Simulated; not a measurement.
# Splitting of the e_g levels at R, covalency and p–d hopping in hypothetical cubic NaAgCl₃

In a perovskite with divalent silver, the missing d electron may sit on the metal or on its ligands. The answer decides whether a low-energy model can keep the Ag d orbitals alone or must carry the chlorine p orbitals too. Here it is sought for a hypothetical NaAgCl₃ in the ideal cubic structure, from the splitting and composition of the σ-type e_g levels at R, the corner of the Brillouin zone. The change of the p–d hopping with bond length is then estimated. The first attempt at the antibonding level contains an error, which is found and corrected further on.

## From hoppings to a two-level problem

The starting point is the tight-binding equation H(k)c = Ec for orthogonal Ag d and Cl p orbitals. Hopping is kept only between nearest Ag–Cl and nearest Cl–Cl neighbours.

The Slater–Koster element between p_z and z², with direction cosines l, m, n, has the σ part n[n² − (l² + m²)/2]V_pdσ. Along z this is V_pdσ. For p_x along x the corresponding factor is −1/2, and likewise for p_y along y. The π parts vanish on the axes.

Each axis carries two anions, at ±a/2 from the metal, where a is the cubic lattice constant. Since a p orbital is odd, their hoppings have opposite signs, and the Bloch sum for p_z is

V_pdσ (e^{ika/2} − e^{−ika/2}) = 2i V_pdσ sin(ka/2)

At Γ the sine is zero, so d and p decouple. At R, k = π/a along every axis and each sine is one. The couplings of z² to (p_x, p_y, p_z) are then iV_pdσ(−1, −1, 2), with total square

4V_pdσ²(1 + 1/4 + 1/4) = 6V_pdσ²

The bond-directed p orbitals also couple to each other. A p_x orbital on an x bond has four neighbouring p_y orbitals on y bonds, displaced by (s a/2, s′a/2, 0) with s, s′ = ±1. Their hoppings are s s′ t_pp, and the sum is

t_pp [2i sin(k_x a/2)][2i sin(k_y a/2)] = −4t_pp at R

A 3×3 matrix with −4t_pp in every off-diagonal place lowers the combination (1, 1, 1), of a₁g symmetry, by 8t_pp. It raises the two combinations orthogonal to it by 4t_pp. The combination (−1, −1, 2)/√6 that meets z² is one of these, so

ε_p′ = ε_pσ + 4t_pp

What remains is a 2×2 matrix with diagonal levels ε_d and ε_p′ and a coupling of size √6|V_pdσ|.

## The first attempt

The levels and hoppings come from a projection of non-magnetic PBE bands onto Ag d and Cl p orbitals. They belong to that choice of orbitals and energy window.

| quantity | symbol | value | unit | origin |
| --- | --- | --- | --- | --- |
| metal-anion distance | d | 2.539 | Å | from the cell |
| on-site level of the e_g orbitals, from the Fermi level | ε_d | −3.080 | eV | computed [1] |
| on-site level of the anion p orbital along the bond | ε_pσ | −2.914 | eV | computed [1] |
| size of the hopping z² to p_z along z | ∣V_pdσ∣ | 1.106 | eV | computed [1] |
| size of the hopping t₂g to p across the bond | ∣V_pdπ∣ | 0.4461 | eV | computed [1] |
| size of the hopping between bond-directed p orbitals of neighbouring anions | t_pp | 0.3671 | eV | computed [1] |
| metal-anion distance in a cell of changed volume | d' | 2.564 | Å | from the cell |

[1] Computed: unnamed code, constrained RPA on PBE, plane waves, PAW.

The e_g combination of p orbitals at R lies at

ε_p′ = −2.914 eV + 4 × 0.3671 eV = −1.446 eV

Half the difference of the two diagonal levels is

δ = (ε_d − ε_p′)/2 = [−3.080 − (−1.446)]/2 eV = −0.8170 eV

The coupling pushes the upper level upwards. Second-order perturbation theory gives the shift as the squared coupling over the level difference, 6V_pdσ²/(2|δ|):

E₊ = (ε_d + ε_p′)/2 + |δ| + 3V_pdσ²/|δ|

E₊ = (−3.080 − 1.446)/2 eV + 0.8170 eV + 3 × (1.106 eV)²/(0.8170 eV) = 3.046 eV

## A shift that is too large

The level has moved from −1.446 eV to 3.046 eV, a shift of 4.492 eV. A perturbation cannot move an ordered eigenvalue by more than its own largest eigenvalue in size. Here that bound is √6|V_pdσ|, about 2.7 eV, so the result is impossible.

The fault lies in the expansion. It requires a coupling small compared with the level difference 2|δ|, which is only about 1.6 eV. The 2×2 problem must be solved exactly:

(E − ε_d)(E − ε_p′) = 6V_pdσ²

E± = (ε_d + ε_p′)/2 ± ρ, with ρ = √(δ² + 6V_pdσ²)

## The corrected levels

ρ = √[(−0.8170)² + 6 × 1.106²] eV = 2.830 eV

E₊ = (−3.080 − 1.446)/2 eV + 2.830 eV = 0.5670 eV

E₋ = (−3.080 − 1.446)/2 eV − 2.830 eV = −5.093 eV

E₊ − E₋ = 2 × 2.830 eV = 5.660 eV

The shift of the upper level is now about 2.0 eV, within the bound.

The d weight of the antibonding state is the derivative of E₊ with respect to ε_d. Since δ changes half as fast as ε_d,

w_d = ½(1 + δ/ρ) = ½(1 − 0.8170/2.830) = 0.356

About 64 % of the state is therefore chlorine p. The d level lies below the bond-directed p level even before the p–p hopping acts, which is a negative charge-transfer order.

At Γ the model's e_g level is simply ε_d, so the rise from there to the antibonding level at R is

W = E₊ − ε_d = 0.5670 eV − (−3.080 eV) = 3.647 eV

The π hopping does not enter these levels. The σ hopping exceeds it by the factor

|V_pdσ/V_pdπ| = 1.106/0.4461 = 2.48

## Hopping and bond length

In the muffin-tin-orbital picture, the tail of an orbital at zero kinetic energy obeys Laplace's equation and falls as r^{−(l+1)}. Expanded about a neighbour at distance d, its part of angular momentum l′ scales as d^{−(l+l′+1)}. For two d orbitals this is d⁻⁵, or a factor d^{−5/2} for each. Harrison treats the p electrons as nearly free, with energies scaling as d⁻², or a factor d⁻¹ for each orbital. The product for a p–d pair is d^{−7/2}. At the changed volume,

|V′_pdσ| = 1.106 eV × (2.539/2.564)^{7/2} = 1.069 eV

δV = 1.069 eV − 1.106 eV = −0.0370 eV

## Against the full bands

The reference levels are Kohn–Sham levels of the same PBE calculation, and the reference hopping is a new projection at the changed volume. Because the parameters come from these bands, the levels test only the truncation to near neighbours.

| quantity | by hand | reference | unit | hand value less reference |
| --- | --- | --- | --- | --- |
| antibonding e_g level at R, against the Kohn-Sham level solved directly | 0.5670 | 0.9022 (a) | eV | −0.335 |
| bonding e_g level at R | −5.093 | −5.139 (a) | eV | +0.046 |
| splitting | 5.660 | 6.042 (a) | eV | −0.38 (−6.3 %) |
| antibonding level at R less the e_g level at Γ | 3.647 | 3.967 (a) | eV | −0.32 (−8.1 %) |
| hopping at the changed volume, against a new projection there | 1.069 | 1.059 (a) | eV | +0.010 (+0.9 %) |
| change of the hopping | −0.0370 | −0.0470 (a) | eV | +0.0100 (+21 %) |

(a) Full calculation, as in [1].

The splitting is 6.3 % too small, and nearly all of the miss sits in the antibonding level. The sum of the two levels does not depend on their mutual coupling, yet the model's sum is 0.289 eV too low. The diagonal levels must therefore be at fault by that amount.

By the table, the full e_g level at Γ, 0.9022 eV − 3.967 eV, lies within about 0.02 eV of ε_d. In the full projection every direct d–d hopping is also small, about 0.03 eV at most, which points to ε_p′ as the main source of the error. The omitted hopping between neighbouring parallel bonds raises ε_p′ by roughly 0.13 eV, somewhat less than half of what is missing; the rest is spread over smaller terms.

Raising ε_p′ by 0.3 eV would lift E₊ by about 0.2 eV and E₋ by about 0.1 eV, in proportion to their p weights. The remaining error, roughly 0.15 eV outwards for each level, has the form of a missing coupling. The full projection does contain p–d hopping to more distant anions, and its largest term strengthens the coupling at R. The close agreement of the bonding level is then a cancellation of these two errors.

The hopping at the new distance agrees within 1 %, but this says little, because the bond changed by only about 1 % and the starting value was given. The change itself is the real test, and its size is underestimated by 21 %. The projected hopping follows an exponent nearer 4½ than 3½. Treating Cl p as a localised muffin-tin orbital gives l + l′ + 1 = 4 and would remove about half of the miss. The rest may come from tails that decay faster than those at zero kinetic energy.

## What the numbers can be used for

The d weight would guide the choice of orbitals in a model, or the reading of a chlorine K-edge spectrum, where the pre-edge intensity follows the Cl p weight of the empty states. The conclusion that the antibonding state is mostly chlorine would fail only if ε_d rose by about 1.6 eV relative to ε_p′. The truncation errors are far smaller. A model of these non-magnetic PBE bands built on atomic-like orbitals therefore needs the chlorine p orbitals as well as Ag d.

That use does not extend to the stability or magnetism of a real sample. Divalent silver is a strong oxidant and favours distorted, magnetic surroundings, both excluded here. For strain, the d^{−7/2} law serves where an error of a fifth in the change of hopping is acceptable; a quantitative strain coefficient needs a new projection at each volume.

Wall times in the study that this comes from, which may hold more runs than are used here (PBE, NaAgCl3, 5 atoms, k-mesh 4×4×4, cutoff 420 eV), all on 4 threads of Arm Neoverse V2, shared host:

| run | screening k-mesh | runs | wall time |
| --- | --- | --- | --- |
| cell relaxation | – | 1 | 4.5 s |
| SCF and constrained RPA | 4×4×4 | 2 | 6.9 to 7.7 min each |
